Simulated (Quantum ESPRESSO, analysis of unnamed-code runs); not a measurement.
## Si (Fd-3m):C_Si (0), modes by finite differences (Quantum ESPRESSO)

Aim: the highest vibrational modes at C_Si in Si (Fd-3m), charge 0, from forces under small displacements. Model: a cell of 64 host atoms with 1 Si taken out and 1 C put in.

Method: Quantum ESPRESSO plane-wave DFT, LDA, GBRV 1.5 LDA potentials; relaxation and finite-displacement force constants of a defect supercell, in Quantum ESPRESSO 7.5.

### Step 1. The structure

The cell holds 64 atoms: 63 Si and 1 C. Cell: a = 10.801 Å, b = 10.801 Å, c = 10.801 Å, α = 90.0°, β = 90.0°, γ = 90.0°. It derives from Si. Nearest the centre at fractional (0.500, 0.500, 0.500): C57 at 0.01 Å, Si61 at 2.34 Å, Si16 at 2.35 Å, Si23 at 2.35 Å, Si38 at 2.35 Å, Si58 at 3.81 Å, Si12 at 3.82 Å, Si60 at 3.82 Å.

The host's cell was relaxed beforehand at this level; the supercell's shortest repeat is 10.8 Å, and it is sampled at the zone centre.

### Step 2. Relaxation

Harmonic modes want a structure without forces; the start is slightly displaced and has no symmetry.

File pw.in:

```
&CONTROL
  calculation = 'relax'
  prefix = 'pwscf'
  outdir = './tmp'
  pseudo_dir = './pseudo'
  tprnfor = .true.
  disk_io = 'low'
  nstep = 90
  forc_conv_thr = 0.00047
  etot_conv_thr = 0.0001
/
&SYSTEM
  ibrav = 0
  nat = 64
  ntyp = 2
  ecutwfc = 45
  ecutrho = 360
  nbnd = 136
  occupations = 'smearing'
  smearing = 'fd'
  degauss = 0.00073499
  nosym = .true.
/
&ELECTRONS
  conv_thr = 6d-08
  electron_maxstep = 100
  mixing_beta = 0.5
/
&IONS
  ion_dynamics = 'bfgs'
/
ATOMIC_SPECIES
Si    28.0850 si_lda_v1.uspp.F.UPF
C     12.0110 c_lda_v1.2.uspp.F.UPF
CELL_PARAMETERS angstrom
  10.8007774905    0.0000000000    0.0000000000
   0.0000000000   10.8007774905    0.0000000000
   0.0000000000    0.0000000000   10.8007774905
ATOMIC_POSITIONS crystal
Si     0.0000017084    0.0004148945   -0.0003807196
Si    -0.0012368441    0.2493685583    0.2486228123
Si     0.2500835268    0.0018612761    0.2493164290
Si     0.2491382913    0.2506802872    0.0004956407
Si     0.1251463981    0.1237077763    0.1249593754
Si     0.1259656294    0.3731331697    0.3743644683
Si     0.3723596029    0.1232091043    0.3724422188
Si     0.3746735080    0.3732397844    0.1253767289
Si     0.0002176942   -0.0002596076    0.4965047520
Si    -0.0007481307    0.2499326424    0.7501573623
Si     0.2478749644   -0.0006634985    0.7486410436
Si     0.2488766958    0.2514733642    0.4988785048
Si     0.1249548342    0.1262282308    0.6241895022
Si     0.1248448696    0.3751534114    0.8750885794
Si     0.3732986561    0.1251057427    0.8768871189
Si     0.3728513426    0.3761935011    0.6251657575
Si    -0.0008908670    0.5027781563    0.0010586178
Si    -0.0016655591    0.7501034873    0.2508009001
Si     0.2497378215    0.5009484182    0.2499076215
Si     0.2509266660    0.7519978042   -0.0009383522
Si     0.1252821166    0.6243565636    0.1251767490
Si     0.1233512374    0.8741954724    0.3747275252
Si     0.3762481933    0.6265904716    0.3731618993
Si     0.3738964095    0.8758984123    0.1222329495
Si    -0.0006432452    0.4998648890    0.5017457285
Si     0.0009574365    0.7495455696    0.7494881259
Si     0.2496525314    0.5021158607    0.7494055637
Si     0.2495782520    0.7504896718    0.4998322753
Si     0.1247260139    0.6234527959    0.6249839991
Si     0.1243839593    0.8766195053    0.8759070021
Si     0.3749664696    0.6259282402    0.8745279929
Si     0.3764611814    0.8749925012    0.6258101949
Si     0.4982072218    0.0004814654   -0.0023445592
Si     0.4971733577    0.2495771459    0.2487501905
Si     0.7502278347    0.0031174931    0.2488449121
Si     0.7491334741    0.2502852627    0.0006846914
Si     0.6247550092    0.1247140062    0.1259755728
Si     0.6257220420    0.3735644425    0.3748900339
Si     0.8750490060    0.1235355435    0.3753608617
Si     0.8738084796    0.3763499955    0.1252676834
Si     0.5001240279   -0.0008208136    0.4998352760
Si     0.4972255521    0.2484287139    0.7505039079
Si     0.7470438697    0.0011757605    0.7475750406
Si     0.7510509500    0.2488257831    0.5010818542
Si     0.6251818636    0.1228656607    0.6267348039
Si     0.6270022269    0.3749086109    0.8746195881
Si     0.8747779785    0.1236457193    0.8765257051
Si     0.8742460377    0.3749289073    0.6238982788
Si     0.4991305166    0.4982255095    0.0017458039
Si     0.4997860049    0.7513414612    0.2500185051
Si     0.7490356201    0.4995463031    0.2492219573
Si     0.7500110535    0.7494788336   -0.0004165280
Si     0.6230854508    0.6238794613    0.1272971368
Si     0.6240677988    0.8735360862    0.3754684751
Si     0.8769544040    0.6229806672    0.3747104072
Si     0.8741222124    0.8725543157    0.1260206581
C      0.4999674413    0.5000992176    0.4989551982
Si     0.5006315992    0.7492510298    0.7498015376
Si     0.7484608597    0.4983110900    0.7518547718
Si     0.7492957386    0.7504050824    0.4999530722
Si     0.6243873424    0.6242945494    0.6258750517
Si     0.6245807696    0.8747896767    0.8750308611
Si     0.8766339217    0.6259450861    0.8755313510
Si     0.8742173183    0.8730807372    0.6263186966
K_POINTS gamma
```

Command:

```
$ OMP_NUM_THREADS=1 mpirun -n 4 pw.x -in pw.in > pw.out
```

Output:

```text
[shortened: banners, details of potentials and solvers, and blank lines are left out]
     gamma-point specific algorithms are used
     bravais-lattice index     =            0
     lattice parameter (alat)  =      20.4105  a.u.
     unit-cell volume          =    8502.7940 (a.u.)^3
     number of atoms/cell      =           64
     number of atomic types    =            2
     number of electrons       =       256.00
     number of Kohn-Sham states=          136
     kinetic-energy cutoff     =      45.0000  Ry
     charge density cutoff     =     360.0000  Ry
     scf convergence threshold =      6.0E-08
     mixing beta               =       0.5000
     number of iterations used =            8  plain     mixing
     energy convergence thresh.=      1.0E-04
     force convergence thresh. =      4.7E-04
     Exchange-correlation= SLA  PZ   NOGX NOGC
                           (   1   1   0   0   0   0   0)
     nstep                     =           90
     crystal axes: (cart. coord. in units of alat)
               a(1) = (   1.000000   0.000000   0.000000 )
               a(2) = (   0.000000   1.000000   0.000000 )
               a(3) = (   0.000000   0.000000   1.000000 )
     PseudoPot. # 1 for Si read from file:
     si_lda_v1.uspp.F.UPF
     Pseudo is Ultrasoft + core correction, Zval =  4.0
[...]
PseudoPot. # 2 for C  read from file:
     c_lda_v1.2.uspp.F.UPF
     Pseudo is Ultrasoft + core correction, Zval =  4.0
     atomic species   valence    mass     pseudopotential
     Si                4.00    28.08500     Si( 1.00)
     C                 4.00    12.01100     C ( 1.00)
     No symmetry found
     site n.     atom                  positions (alat units)
         1        Si     tau(   1) = (   0.0000017   0.0004149  -0.0003807  )
         2        Si     tau(   2) = (  -0.0012368   0.2493686   0.2486228  )
         3        Si     tau(   3) = (   0.2500835   0.0018613   0.2493164  )
         4        Si     tau(   4) = (   0.2491383   0.2506803   0.0004956  )
[...]
number of k points=     1  Fermi-Dirac smearing, width (Ry)=  0.0007
                       cart. coord. in units 2pi/alat
        k(    1) = (   0.0000000   0.0000000   0.0000000), wk =   2.0000000
     Dense  grid:   490422 G-vectors     FFT dimensions: ( 125, 125, 125)
     Smooth grid:   173486 G-vectors     FFT dimensions: (  90,  90,  90)
     starting charge     255.9620, renormalised to     256.0000
     Self-consistent Calculation
     iteration #  1     ecut=    45.00 Ry     beta= 0.50
     total energy              =    -617.33616144 Ry
     estimated scf accuracy    <       2.31689765 Ry
     iteration #  2     ecut=    45.00 Ry     beta= 0.50
     total energy              =    -617.24793565 Ry
     estimated scf accuracy    <       0.78819967 Ry
     iteration #  3     ecut=    45.00 Ry     beta= 0.50
     total energy              =    -617.29183330 Ry
     estimated scf accuracy    <       0.86819139 Ry
[...]
estimated scf accuracy    <       0.00000158 Ry
[... 107 further cycles ...]
     iteration #  5     ecut=    45.00 Ry     beta= 0.50
     total energy              =    -617.60606207 Ry
     estimated scf accuracy    <       0.00000002 Ry
     iteration #  6     ecut=    45.00 Ry     beta= 0.50
     total energy              =    -617.60606207 Ry
     estimated scf accuracy    <          1.5E-09 Ry
     iteration #  7     ecut=    45.00 Ry     beta= 0.50
     End of self-consistent calculation
          k = 0.0000 0.0000 0.0000 ( 21694 PWs)   bands (ev):
    -6.7116  -5.6808  -4.7724  -4.7723  -4.7723  -4.7338  -4.7337  -4.4433
    -3.8626  -3.8625  -3.8621  -3.7638  -3.7635  -3.7634  -3.7616  -3.7614
    -3.7612  -3.7475  -3.7473  -3.5467  -3.4843  -3.4842  -3.4839  -2.2602
    -1.7480  -1.7475  -1.7471  -1.6613  -1.6612  -1.5993  -1.5591  -1.5589
[...]
the Fermi energy is     6.3974 ev
!    total energy              =    -617.60606207 Ry
     estimated scf accuracy    <          2.7E-10 Ry
     smearing contrib. (-TS)   =      -0.00000000 Ry
     internal energy E=F+TS    =    -617.60606207 Ry
     The total energy is F=E-TS. E is the sum of the following terms:
     one-electron contribution =     156.28701715 Ry
     hartree contribution      =      40.11383351 Ry
     xc contribution           =    -275.51164177 Ry
     ewald contribution        =    -538.49527096 Ry
     convergence has been achieved in   7 iterations
     Forces acting on atoms (cartesian axes, Ry/au):
     atom    1 type  1   force =     0.00018296    0.00036065   -0.00017324
     atom    2 type  1   force =    -0.00001418   -0.00004794    0.00001467
     atom    3 type  1   force =     0.00035470    0.00013276    0.00022563
     atom    4 type  1   force =     0.00020345   -0.00006514   -0.00033546
[...]
Total force =     0.003403     Total SCF correction =     0.000029
     Energy error            =      2.5E-05 Ry
     Gradient error          =      6.2E-04 Ry/Bohr
     number of scf cycles    =  14
     number of bfgs steps    =  13
     energy             old  =    -617.6060365927 Ry
     energy             new  =    -617.6060620693 Ry
     CASE: energy            _new < energy            _old
     new trust radius        =       0.0029597253 bohr
     new conv_thr            =       0.0000000006 Ry
ATOMIC_POSITIONS (crystal)
Si              -0.0006438967       -0.0005263219       -0.0000330510
Si              -0.0010978073        0.2502689418        0.2500152936
Si               0.2495081680       -0.0004704329        0.2498378414
Si               0.2493448547        0.2501653806       -0.0004083026
[...]
Self-consistent Calculation
     iteration #  1     ecut=    45.00 Ry     beta= 0.50
     total energy              =    -617.60608502 Ry
     estimated scf accuracy    <       0.00000744 Ry
     iteration #  2     ecut=    45.00 Ry     beta= 0.50
     total energy              =    -617.60608601 Ry
     estimated scf accuracy    <       0.00000276 Ry
     iteration #  3     ecut=    45.00 Ry     beta= 0.50
     total energy              =    -617.60608651 Ry
     estimated scf accuracy    <       0.00000047 Ry
[...]
estimated scf accuracy    <       0.00000010 Ry
     iteration #  5     ecut=    45.00 Ry     beta= 0.50
     total energy              =    -617.60608656 Ry
     estimated scf accuracy    <       0.00000001 Ry
     iteration #  6     ecut=    45.00 Ry     beta= 0.50
     total energy              =    -617.60608656 Ry
     estimated scf accuracy    <          2.6E-09 Ry
     iteration #  7     ecut=    45.00 Ry     beta= 0.50
     End of self-consistent calculation
          k = 0.0000 0.0000 0.0000 ( 21694 PWs)   bands (ev):
    -6.7112  -5.6809  -4.7722  -4.7721  -4.7720  -4.7354  -4.7353  -4.4409
    -3.8621  -3.8618  -3.8615  -3.7629  -3.7627  -3.7626  -3.7625  -3.7623
    -3.7622  -3.7495  -3.7494  -3.5460  -3.4839  -3.4839  -3.4837  -2.2600
    -1.7482  -1.7479  -1.7474  -1.6611  -1.6611  -1.5988  -1.5579  -1.5577
[...]
the Fermi energy is     6.3976 ev
!    total energy              =    -617.60608656 Ry
     estimated scf accuracy    <          3.5E-10 Ry
     smearing contrib. (-TS)   =      -0.00000000 Ry
     internal energy E=F+TS    =    -617.60608656 Ry
     The total energy is F=E-TS. E is the sum of the following terms:
     one-electron contribution =     156.28888677 Ry
     hartree contribution      =      40.11292647 Ry
     xc contribution           =    -275.51198386 Ry
     ewald contribution        =    -538.49591594 Ry
     convergence has been achieved in   7 iterations
     Forces acting on atoms (cartesian axes, Ry/au):
     atom    1 type  1   force =     0.00015206    0.00018751   -0.00002731
     atom    2 type  1   force =     0.00010863   -0.00032768   -0.00015010
     atom    3 type  1   force =    -0.00000320    0.00006621   -0.00001123
     atom    4 type  1   force =     0.00005958   -0.00026758   -0.00005196
[...]
Total force =     0.002230     Total SCF correction =     0.000029
     Energy error            =      2.4E-05 Ry
     Gradient error          =      4.1E-04 Ry/Bohr
     bfgs converged in  15 scf cycles and  14 bfgs steps
     (criteria: energy <  1.0E-04 Ry, force <  4.7E-04 Ry/Bohr)
     End of BFGS Geometry Optimization
     Final energy             =    -617.6060865587 Ry
Begin final coordinates
ATOMIC_POSITIONS (crystal)
Si              -0.0006438967       -0.0005263219       -0.0000330510
Si              -0.0010978073        0.2502689418        0.2500152936
Si               0.2495081680       -0.0004704329        0.2498378414
Si               0.2493448547        0.2501653806       -0.0004083026
[...]
End final coordinates
   JOB DONE.
```

Elapsed: 11 min, on 4 MPI ranks of Arm Neoverse V1, shared host; peak memory 3.5 GiB.

Step by step:

```csv
step,energy less that of the first step (eV)
0,0.0000
1,-0.6521
2,-1.1892
3,-1.7768
4,-2.1855
5,-2.2612
6,-2.3295
7,-2.3884
8,-2.4073
9,-2.4110
10,-2.4143
11,-2.4161
12,-2.4164
13,-2.4168
14,-2.4171
```

The atoms that moved most (Å):

```csv
atom,dx,dy,dz,length
Si38,-0.209,0.207,0.197,0.354
Si23,0.180,-0.213,0.215,0.352
Si16,0.214,0.184,-0.200,0.346
Si61,-0.192,-0.190,-0.206,0.340
Si42,0.027,0.083,-0.073,0.114
Si44,-0.083,0.075,-0.005,0.112
Si34,0.018,0.066,0.080,0.105
Si59,-0.054,0.011,-0.085,0.101
```

First to last step the energy falls by 2.417 eV; the largest move, 0.35 Å, is that of Si38 and 1 other atom alike.

### Step 3. Displaced atoms

Forces at +u and −u give one row of force constants by a central difference; the threshold is tighter, since small differences of forces are read.

5 atoms, the light atom and those nearest to it (Si16, Si23, Si38, C57 and Si61) are moved by ±0.015 Å along x, y and z, one at a time: 30 runs. The first:

File pw.in:

```
&CONTROL
  calculation = 'scf'
  prefix = 'pwscf'
  outdir = './tmp'
  pseudo_dir = './pseudo'
  tprnfor = .true.
  disk_io = 'low'
/
&SYSTEM
  ibrav = 0
  nat = 64
  ntyp = 2
  ecutwfc = 45
  ecutrho = 360
  nbnd = 136
  occupations = 'smearing'
  smearing = 'fd'
  degauss = 0.00073499
  nosym = .true.
/
&ELECTRONS
  conv_thr = 1d-09
  electron_maxstep = 100
  mixing_beta = 0.5
  startingpot = 'file'
  startingwfc = 'file'
/
ATOMIC_SPECIES
Si    28.0850 si_lda_v1.uspp.F.UPF
C     12.0110 c_lda_v1.2.uspp.F.UPF
CELL_PARAMETERS angstrom
  10.8007774905    0.0000000000    0.0000000000
   0.0000000000   10.8007774905    0.0000000000
   0.0000000000    0.0000000000   10.8007774905
ATOMIC_POSITIONS crystal
Si    -0.0006438967   -0.0005263219   -0.0000330510
Si    -0.0010978073    0.2502689418    0.2500152936
[... 13 atom lines left out ...]
Si     0.3940529238    0.3932024179    0.6066248973
[... 6 atom lines left out ...]
Si     0.3929213230    0.6069102934    0.3930321215
[... 14 atom lines left out ...]
Si     0.6064165583    0.3926913403    0.3931307944
[... 12 atom lines left out ...]
Si     0.7433700067    0.5002154314    0.2561819818
[... 5 atom lines left out ...]
C      0.4997298204    0.4998927943    0.4998340471
[... 3 atom lines left out ...]
Si     0.6066037366    0.6066633660    0.6067808181
[... 2 atom lines left out ...]
Si     0.8717543477    0.8721055804    0.6243719489
K_POINTS gamma
```

Output:

```text
[shortened: banners, details of potentials and solvers, and blank lines are left out]
[banner, memory and clock lines left out]
     gamma-point specific algorithms are used
     bravais-lattice index     =            0
     lattice parameter (alat)  =      20.4105  a.u.
     unit-cell volume          =    8502.7940 (a.u.)^3
     number of atoms/cell      =           64
     number of atomic types    =            2
     number of electrons       =       256.00
     number of Kohn-Sham states=          136
     kinetic-energy cutoff     =      45.0000  Ry
     charge density cutoff     =     360.0000  Ry
     scf convergence threshold =      1.0E-09
     mixing beta               =       0.5000
     number of iterations used =            8  plain     mixing
     Exchange-correlation= SLA  PZ   NOGX NOGC
                           (   1   1   0   0   0   0   0)
     crystal axes: (cart. coord. in units of alat)
               a(1) = (   1.000000   0.000000   0.000000 )
[...]
The initial density is read from file :
     ./tmp/pwscf.save/charge-density
     Self-consistent Calculation
     iteration #  1     ecut=    45.00 Ry     beta= 0.50
     total energy              =    -617.60478917 Ry
     estimated scf accuracy    <       0.00318436 Ry
     iteration #  2     ecut=    45.00 Ry     beta= 0.50
[...]
total energy              =    -617.60597931 Ry
     estimated scf accuracy    <          4.4E-09 Ry
     iteration # 11     ecut=    45.00 Ry     beta= 0.50
[...]
k = 0.0000 0.0000 0.0000 ( 21694 PWs)   bands (ev):
    -6.7281  -5.6826  -4.7733  -4.7719  -4.7697  -4.7355  -4.7348  -4.4415
[...]
the Fermi energy is     6.3974 ev
!    total energy              =    -617.60597931 Ry
     estimated scf accuracy    <          8.6E-10 Ry
[...]
convergence has been achieved in  11 iterations
     Forces acting on atoms (cartesian axes, Ry/au):
     atom    1 type  1   force =     0.00013273    0.00022892   -0.00006805
[...]
Total force =     0.009126     Total SCF correction =     0.000059
```

Run time: 51 s. Hardware: 4 MPI ranks; peak memory 2.7 GiB; 3.4 min of CPU time.

Force on C57 when it is itself moved (eV/Å):

```csv
move,Fx,Fy,Fz
−x,0.1930,-0.0010,0.0005
+x,-0.1988,-0.0011,0.0007
−y,-0.0028,0.1949,0.0007
+y,-0.0029,-0.1970,0.0005
−z,-0.0030,-0.0010,0.1964
+z,-0.0028,-0.0012,-0.1953
```

The 30 runs took 26 min together.

### Step 4. The modes

The force constants among the moved atoms are symmetrised, corrected on the diagonal by the sum over all atoms, weighted by the masses and diagonalised.

Frequencies (cm⁻¹): 252, 252, 252, 334, 334, 334, 360, 360, 361, 365, 365, 390, 589, 589, 589.

The highest, neighbours within 1.3 cm⁻¹ together:

```csv
mode (cm⁻¹),modes,mostly on,share
589,3,C57,0.82
390,1,4 Si atoms,1.00
365,2,4 Si atoms,1.00
360,3,4 Si atoms,1.00
334,3,4 Si atoms,1.00
```

With one mass changed (modes that lie mostly on that atom and can be followed):

```csv
atom,new mass (u),mode (cm⁻¹),with the new mass (cm⁻¹),old over new
C57,13.003,589,571,1.033
C57,13.003,589,571,1.033
C57,13.003,589,570,1.033
```

### Step 5. Outcome

```yaml
atoms_displaced: 5
highest_modes: 589 (3 modes), 390, 365 (2 modes), 360 (3 modes) cm⁻¹
highest_mode_lies_on: C57, share 0.82
```

What this shows: The highest mode lies at 589 cm⁻¹, with a share of 0.82 on C57. In the relaxed cell the nearest neighbours of C57 are Si16 at 2.00 Å, Si61 at 2.00 Å and Si38 at 2.00 Å. A mass of 13.00 u on C57 moves the 589 cm⁻¹ mode to 571 cm⁻¹, a ratio of 1.033 against 1.040 for the atom alone on a fixed wall. The host's spectrum isn't part of this session; modes inside it are discrete here only because the other atoms are held. The runs told in this session's steps took 36 min of wall time together, on 4 MPI ranks. Limits: harmonic modes at zero temperature, one cell at the zone centre, and LDA's own bond lengths, which move frequencies by a few per cent; hydrogen in a bridge or a short hydrogen bond is strongly anharmonic, and modes on the outer displaced atoms depend on the cut.

[Logs are printed without paths, hosts, clocks, repeated set-up lines and the standing remarks that a program may print on its own settings, such as how far it seeks lower states.]

[Hosts, paths, dates, database ids (printed as entryN), source tags and the programs' standing remarks are cut or masked in the printed files.]
